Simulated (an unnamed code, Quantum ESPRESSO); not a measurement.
# Tuning the work function of Pt(100), part 2 of 7

Aim: how a monolayer of each of several elements shifts the work function of Pt(100).

Quantum ESPRESSO 7.5; plane-wave DFT, PBE, GBRV ultrasoft pseudopotentials; geometry by the unnamed code with PAW datasets.

So far. Step 2 (Relaxation with the unnamed code, clean face): The relaxation lowers the energy by 3 meV an atom. Held were the atoms numbered 1, 2 and 3; the forces quoted are those on the free ones.

### 3. SCF with pw.x, clean face

Open boundaries by another road: assume_isolated = 'esm' with bc1, the slab centred on z = 0.

Level of this step: plane-wave DFT, PBE, GBRV ultrasoft pseudopotentials (Quantum ESPRESSO 7.5).

File clean.esm.in:

```
&control
  prefix = 'clean.esm'
  outdir = './out'
  pseudo_dir = './pseudo'
  calculation = 'scf'
  tprnfor = .true.
/
&system
  ibrav = 0
  nat = 5
  ntyp = 1
  ecutwfc = 40
  ecutrho = 200
  occupations = 'smearing'
  smearing = 'mv'
  degauss = 0.02
  assume_isolated = 'esm'
  esm_bc = 'bc1'
/
&electrons
  conv_thr = 1e-07
  mixing_beta = 0.4
  electron_maxstep = 120
  mixing_mode = 'local-TF'
/
ATOMIC_SPECIES
  Pt  195.0840  pt_pbe_v1.4.uspp.F.UPF
CELL_PARAMETERS angstrom
  2.77185858230000 0.00000000000000 0.00000000000000
  0.00000000000000 2.77185858230000 0.00000000000000
  0.00000000000000 0.00000000000000 23.84000000000000
ATOMIC_POSITIONS crystal
  Pt  0.000000000000 0.000000000000 -0.166070926412
  Pt  0.500000000000 0.500000000000 -0.083856161312
  Pt  0.000000000000 0.000000000000 -0.001641396212
  Pt  0.500000000000 0.500000000000 0.083013413335
  Pt  -0.000000000000 0.000000000000 0.166070926412
K_POINTS automatic
  10 10 1 0 0 0
```

Run with:

```
$ OMP_NUM_THREADS=1 mpirun -n 4 pw.x -nk 4 -in clean.esm.in > clean.esm.out
```

Output:

```text
Program PWSCF v.7.5 starts
[citation notice left out]

     Parallel version (MPI & OpenMP), running on       4 processor cores
     Number of MPI processes:                 4
     Threads/MPI process:                     1

     MPI processes distributed on     1 nodes
[...]
Current dimensions of program PWSCF are:
     Max number of different atomic species (ntypx) = 10
     Max number of k-points (npk) =  40000
     Max angular momentum in pseudopotentials (lmaxx) =  4
     Message from routine setup:
     using ibrav=0 with symmetry is DISCOURAGED, use correct ibrav instead

     K-points division:     npool     =       4
     Subspace diagonalization in iterative solution of the eigenvalue problem:
     a serial algorithm will be used

     G-vector sticks info
     --------------------
     sticks:   dense  smooth     PW     G-vecs:    dense   smooth      PW
     Sum         437     349    109                59119    42353    7667

     Using Slab Decomposition

     bravais-lattice index     =            0
     lattice parameter (alat)  =       5.2381  a.u.
     unit-cell volume          =    1236.0755 (a.u.)^3
     number of atoms/cell      =            5
     number of atomic types    =            1
     number of electrons       =        80.00
     number of Kohn-Sham states=           48
     kinetic-energy cutoff     =      40.0000  Ry
     charge density cutoff     =     200.0000  Ry
     scf convergence threshold =      1.0E-07
     mixing beta               =       0.4000
     number of iterations used =            8  local-TF  mixing
     Exchange-correlation=  SLA  PW   PBX  PBC
                           (   1   4   3   4   0   0   0)

     Effective Screening Medium Method
     =================================
     Boundary Conditions: Vacuum-Slab-Vacuum
     total charge in unit cell        =   0.0000
     grid points for fit at edges     =        4

     celldm(1)=   5.238054  celldm(2)=   0.000000  celldm(3)=   0.000000
     celldm(4)=   0.000000  celldm(5)=   0.000000  celldm(6)=   0.000000

     crystal axes: (cart. coord. in units of alat)
               a(1) = (   1.000000   0.000000   0.000000 )
               a(2) = (   0.000000   1.000000   0.000000 )
               a(3) = (   0.000000   0.000000   8.600727 )

     reciprocal axes: (cart. coord. in units 2 pi/alat)
               b(1) = (  1.000000  0.000000  0.000000 )
               b(2) = (  0.000000  1.000000  0.000000 )
               b(3) = (  0.000000  0.000000  0.116269 )

     PseudoPot. # 1 for Pt read from file:
     ./pseudo/pt_pbe_v1.4.uspp.F.UPF
     Pseudo is Ultrasoft + core correction, Zval = 16.0
     Generated by new atomic code, or converted to UPF format
     Using radial grid of  985 points,  6 beta functions with:
                l(1) =   0
                l(2) =   0
                l(3) =   1
                l(4) =   1
                l(5) =   2
                l(6) =   2
     Q(r) pseudized with  8 coefficients,  rinner =    1.300   1.300   1.300
                                                       1.300   1.300

     atomic species   valence    mass     pseudopotential
     Pt               16.00   195.08400     Pt( 1.00)

      8 Sym. Ops. (no inversion) found

   Cartesian axes

     site n.     atom                  positions (alat units)
         1        Pt     tau(   1) = (   0.0000000   0.0000000  -1.4283308  )
         2        Pt     tau(   2) = (   0.5000000   0.5000000  -0.7212240  )
         3        Pt     tau(   3) = (   0.0000000   0.0000000  -0.0141172  )
         4        Pt     tau(   4) = (   0.5000000   0.5000000   0.7139757  )
         5        Pt     tau(   5) = (   0.0000000   0.0000000   1.4283308  )

     number of k points=    21  Marzari-Vanderbilt smearing, width (Ry)=  0.0200
                       cart. coord. in units 2pi/alat
        k(    1) = (   0.0000000   0.0000000   0.0000000), wk =   0.0200000
        k(    2) = (   0.0000000   0.1000000   0.0000000), wk =   0.0800000
        k(    3) = (   0.0000000   0.2000000   0.0000000), wk =   0.0800000
        k(    4) = (   0.0000000   0.3000000   0.0000000), wk =   0.0800000
        k(    5) = (   0.0000000   0.4000000   0.0000000), wk =   0.0800000
        k(    6) = (   0.0000000  -0.5000000   0.0000000), wk =   0.0400000
        k(    7) = (   0.1000000   0.1000000   0.0000000), wk =   0.0800000
        k(    8) = (   0.1000000   0.2000000   0.0000000), wk =   0.1600000
        k(    9) = (   0.1000000   0.3000000   0.0000000), wk =   0.1600000
        k(   10) = (   0.1000000   0.4000000   0.0000000), wk =   0.1600000
[...]
k(   21) = (  -0.5000000  -0.5000000   0.0000000), wk =   0.0200000

     Dense  grid:    59119 G-vectors     FFT dimensions: (  24,  24, 216)

     Smooth grid:    42353 G-vectors     FFT dimensions: (  24,  24, 192)

     Initial potential from superposition of free atoms

     starting charge      77.4999, renormalised to      80.0000

     negative rho (up, down):  9.726E-01 0.000E+00
     Starting wfcs are   60 randomized atomic wfcs

     Self-consistent Calculation

     iteration #  1     ecut=    40.00 Ry     beta= 0.40
     Davidson diagonalization with overlap
     ethr =  1.00E-02,  avg # of iterations =  6.6

     negative rho (up, down):  9.314E-01 0.000E+00

     total energy              =   -1053.59979155 Ry
     estimated scf accuracy    <       8.82233975 Ry

     iteration #  2     ecut=    40.00 Ry     beta= 0.40
[...]
negative rho (up, down):  9.172E-01 0.000E+00

[...]
total energy              =   -1053.16502200 Ry
     estimated scf accuracy    <       2.55746867 Ry

     iteration #  3     ecut=    40.00 Ry     beta= 0.40
[...]
negative rho (up, down):  9.190E-01 0.000E+00

[...]
total energy              =   -1053.15020420 Ry
     estimated scf accuracy    <       0.84701654 Ry

     iteration #  4     ecut=    40.00 Ry     beta= 0.40
[...]
negative rho (up, down):  9.331E-01 0.000E+00

[...]
total energy              =   -1053.15348178 Ry
     estimated scf accuracy    <       0.14211307 Ry

     iteration #  5     ecut=    40.00 Ry     beta= 0.40
[...]
negative rho (up, down):  9.126E-01 0.000E+00

[...]
total energy              =   -1053.33532793 Ry
     estimated scf accuracy    <       0.00957705 Ry

     iteration # 12     ecut=    40.00 Ry     beta= 0.40
[...]
c_bands:  1 eigenvalues not converged
[...]
negative rho (up, down):  9.172E-01 0.000E+00

[...]
total energy              =   -1053.33424247 Ry
     estimated scf accuracy    <       0.01135267 Ry

     iteration # 13     ecut=    40.00 Ry     beta= 0.40
[...]
negative rho (up, down):  9.101E-01 0.000E+00

[...]
total energy              =   -1053.33939166 Ry
     estimated scf accuracy    <       0.00915331 Ry

     iteration # 14     ecut=    40.00 Ry     beta= 0.40
[...]
c_bands:  1 eigenvalues not converged
[...]
negative rho (up, down):  9.064E-01 0.000E+00

[...]
total energy              =   -1053.34163927 Ry
     estimated scf accuracy    <       0.00342244 Ry

[...]
iteration # 19     ecut=    40.00 Ry     beta= 0.40
[...]
negative rho (up, down):  9.058E-01 0.000E+00

[...]
total energy              =   -1053.34197632 Ry
     estimated scf accuracy    <       0.00001871 Ry

     iteration # 20     ecut=    40.00 Ry     beta= 0.40
[...]
negative rho (up, down):  9.057E-01 0.000E+00

[...]
total energy              =   -1053.34209443 Ry
     estimated scf accuracy    <       0.00001134 Ry

     iteration # 21     ecut=    40.00 Ry     beta= 0.40
[...]
negative rho (up, down):  9.056E-01 0.000E+00

[...]
total energy              =   -1053.34220722 Ry
     estimated scf accuracy    <       0.00000059 Ry

     iteration # 22     ecut=    40.00 Ry     beta= 0.40
[...]
c_bands:  1 eigenvalues not converged
     c_bands:  1 eigenvalues not converged
[...]
negative rho (up, down):  9.056E-01 0.000E+00

[...]
total energy              =   -1053.34219315 Ry
     estimated scf accuracy    <       0.00000402 Ry

     iteration # 23     ecut=    40.00 Ry     beta= 0.40
[...]
negative rho (up, down):  9.055E-01 0.000E+00

[...]
total energy              =   -1053.34224936 Ry
     estimated scf accuracy    <       0.00000231 Ry

     iteration # 24     ecut=    40.00 Ry     beta= 0.40
[...]
negative rho (up, down):  9.055E-01 0.000E+00

[...]
total energy              =   -1053.34220906 Ry
     estimated scf accuracy    <       0.00000126 Ry

     iteration # 25     ecut=    40.00 Ry     beta= 0.40
[...]
negative rho (up, down):  9.055E-01 0.000E+00

[...]
total energy              =   -1053.34223685 Ry
     estimated scf accuracy    <       0.00000076 Ry

     iteration # 26     ecut=    40.00 Ry     beta= 0.40
[...]
negative rho (up, down):  9.055E-01 0.000E+00

[...]
End of self-consistent calculation

          k = 0.0000 0.0000 0.0000 (  5347 PWs)   bands (ev):

   -58.6810 -58.5097 -58.4392 -58.4392 -58.3704 -58.3552 -58.3552 -58.2872
   -58.2872 -57.7557 -57.7557 -57.7254 -57.7254 -57.6697 -57.6340 -15.3389
   -14.0489 -12.7165 -12.1813 -12.0293 -11.8990 -11.4220 -10.6542  -9.9012
    -9.5730  -9.1300  -9.1300  -8.3584  -8.3162  -8.3162  -7.9566  -7.4599
    -7.2682  -7.2122  -7.2122  -7.1102  -6.6741  -6.1919  -6.0528  -6.0528
    -5.6708  -5.5775  -5.3989  -5.3989  -5.0467  -3.8614  -0.6974  -0.1738

          k = 0.0000 0.1000 0.0000 (  5305 PWs)   bands (ev):

   -58.6744 -58.5259 -58.4455 -58.4346 -58.4007 -58.3541 -58.3530 -58.3098
   -58.2865 -57.7789 -57.7541 -57.7486 -57.7238 -57.6676 -57.6320 -15.0822
   -13.8252 -12.5237 -12.0012 -11.8515 -11.7114 -11.2568 -10.5376  -9.8388
    -9.4415  -9.1946  -9.0711  -8.8614  -8.3713  -8.3663  -7.8527  -7.6338
    -7.4970  -7.4561  -7.1717  -6.6742  -6.6344  -6.6084  -6.5727  -5.8801
    -5.8767  -5.8342  -5.6859  -5.3568  -4.2123  -2.8027  -0.5040   0.0482

          k = 0.0000 0.2000 0.0000 (  5299 PWs)   bands (ev):

   -58.6600 -58.5758 -58.4709 -58.4483 -58.4217 -58.3804 -58.3520 -58.3481
   -58.2848 -57.8390 -57.8087 -57.7499 -57.7195 -57.6627 -57.6271 -14.3759
   -13.2875 -12.1992 -11.6767 -11.4628 -11.2468 -10.5863 -10.0016  -9.7507
    -9.2506  -9.1641  -9.1240  -8.9837  -8.9360  -8.5588  -8.0469  -7.9522
    -7.8026  -7.4902  -7.2406  -7.0924  -7.0378  -6.7198  -6.6516  -6.1936
    -5.9689  -5.5531  -5.4639  -5.1521  -2.9812  -1.1703   0.0739   0.7288

          k = 0.0000 0.3000 0.0000 (  5282 PWs)   bands (ev):

   -58.6589 -58.6411 -58.5204 -58.4925 -58.4124 -58.4036 -58.3722 -58.3515
   -58.2825 -57.9115 -57.8811 -57.7446 -57.7143 -57.6572 -57.6217 -13.4318
   -12.8139 -12.1056 -11.4022 -11.3116 -10.4651  -9.9050  -9.7299  -9.3699
    -9.1602  -9.1471  -8.9119  -8.8410  -8.8256  -8.7866  -8.2375  -8.1174
    -8.0503  -8.0047  -7.3215  -7.0394  -6.7204  -6.5759  -6.3731  -6.1817
    -5.8573  -5.7473  -5.5579  -4.2172  -1.7816  -0.0871   0.3283   1.0694

          k = 0.0000 0.4000 0.0000 (  5276 PWs)   bands (ev):

   -58.6946 -58.6863 -58.5639 -58.5099 -58.4199 -58.3962 -58.3844 -58.3560
   -58.2805 -57.9687 -57.9380 -57.7404 -57.7100 -57.6531 -57.6177 -12.7289
   -12.6407 -12.0422 -11.4496 -10.9885 -10.0365  -9.8114  -9.6933  -9.4708
    -9.1209  -9.0902  -9.0874  -9.0058  -8.5856  -8.3977  -8.3952  -8.2833
    -7.6207  -7.2019  -7.0820  -6.7046  -6.2361  -6.1608  -5.7800  -5.7413
    -5.7303  -5.7019  -5.3247  -3.4224  -2.0523  -0.9225  -0.8702   1.2767

          k = 0.0000-0.5000 0.0000 (  5266 PWs)   bands (ev):

   -58.7135 -58.7044 -58.5862 -58.5018 -58.4241 -58.4068 -58.3703 -58.3645
   -58.2797 -57.9901 -57.9593 -57.7388 -57.7084 -57.6516 -57.6163 -12.6294
   -12.6041 -11.8608 -11.5175 -10.8098  -9.8605  -9.7786  -9.7387  -9.5112
    -9.3475  -9.1871  -9.1788  -8.9749  -8.5367  -8.4609  -8.3064  -8.0221
    -7.7429  -6.9277  -6.7690  -6.4479  -6.0385  -5.8856  -5.8761  -5.6901
    -5.2998  -4.3802  -4.0363  -3.8112  -3.7703  -1.3797  -1.3192   1.0271

[...]
the Fermi energy is    -5.7052 ev

!    total energy              =   -1053.34223125 Ry
     estimated scf accuracy    <       0.00000002 Ry
     smearing contrib. (-TS)   =       0.00048409 Ry
     internal energy E=F+TS    =   -1053.34271534 Ry

     The total energy is F=E-TS. E is the sum of the following terms:
     one-electron contribution =   17979.21538972 Ry
     hartree contribution      =   -8998.99375044 Ry
     xc contribution           =    -284.34389397 Ry
     ewald contribution        =   -9749.22046065 Ry

     convergence has been achieved in  26 iterations

     negative rho (up, down):  9.055E-01 0.000E+00

     Forces acting on atoms (cartesian axes, Ry/au):

     atom    1 type  1   force =     0.00000000    0.00000000   -0.00437226
     atom    2 type  1   force =     0.00000000    0.00000000   -0.00819731
     atom    3 type  1   force =     0.00000000    0.00000000    0.01464200
     atom    4 type  1   force =     0.00000000    0.00000000   -0.00102057
     atom    5 type  1   force =     0.00000000    0.00000000   -0.00118129

     Total force =     0.017411     Total SCF correction =     0.001094

[...]
=------------------------------------------------------------------------------=
   JOB DONE.
=------------------------------------------------------------------------------=
[...]
```

Hardware: 4 MPI ranks of Arm Neoverse V2, shared host.

Read from the output:

* free energy: -14331.4512 eV
* Fermi energy: -5.705 eV
* vacuum line at the lower end of the cell, over the Fermi level: 5.700 eV
* vacuum line at the upper end of the cell, over the Fermi level: 5.711 eV

Electrostatic potential energy of an electron; zero at the Fermi level. Potential energy, planar mean against z:

z (Å), potential energy, planar mean (eV) and a bar from the least value:
```
    -11.5        5.7 ##############################
    -11.0        5.7 ##############################
    -10.5        5.7 ##############################
    -10.0        5.7 ##############################
     -9.5        5.7 ##############################
     -9.0        5.7 ##############################
     -8.5        5.7 ##############################
     -8.0        5.7 ##############################
     -7.5        5.7 ##############################
     -7.0        5.7 ##############################
     -6.5        5.6 ##############################
     -6.0        5.5 ##############################
     -5.5        4.8 #############################
     -5.0        2.1 ##########################
     -4.5       -9.9 #############
     -4.0      -20.8 #
     -3.5      -13.3 #########
     -3.0       -2.4 #####################
     -2.5      -12.4 ##########
     -2.0      -21.3 
     -1.5      -12.5 ##########
     -1.0       -2.7 #####################
     -0.5      -13.7 ########
      0.0      -21.3 
      0.5      -11.0 ###########
      1.0       -2.0 #####################
      1.5      -12.9 #########
      2.0      -21.2 
      2.5      -11.7 ###########
      3.0       -2.1 #####################
      3.5      -13.3 #########
      4.0      -20.7 #
      4.5       -9.9 #############
      5.0        2.1 ##########################
      5.5        4.8 #############################
      6.0        5.5 ##############################
      6.5        5.7 ##############################
      7.0        5.7 ##############################
      7.5        5.7 ##############################
      8.0        5.7 ##############################
      8.5        5.7 ##############################
      9.0        5.7 ##############################
      9.5        5.7 ##############################
     10.0        5.7 ##############################
     10.5        5.7 ##############################
     11.0        5.7 ##############################
     11.5        5.7 ##############################
```

The vacuum levels are read from the outermost 0.7 Å of the cell on either side.

The run needed 26 iterations to bring the estimated error under 1e-07 Ry; the largest force on any atom, held or free, is 0.38 eV/Å.

Inside the slab this potential holds the local part of the pseudopotentials, which can be repulsive at the nuclei; only its value in the vacuum has a meaning of its own.

(Continued in part 3 of 7.)

[Logs are printed without paths, hosts, clocks, repeated set-up lines and the standing remarks that a program may print on its own settings, such as how far it seeks lower states.]

[Hosts, paths, dates, database ids (printed as entryN), source tags and the programs' standing remarks are cut or masked in the printed files.]

[Maps of the electrostatic potential energy from the unnamed code leave out the sawtooth potential of an applied field or a dipole correction, so their vacuum need not be flat; planar profiles and work functions include it.]
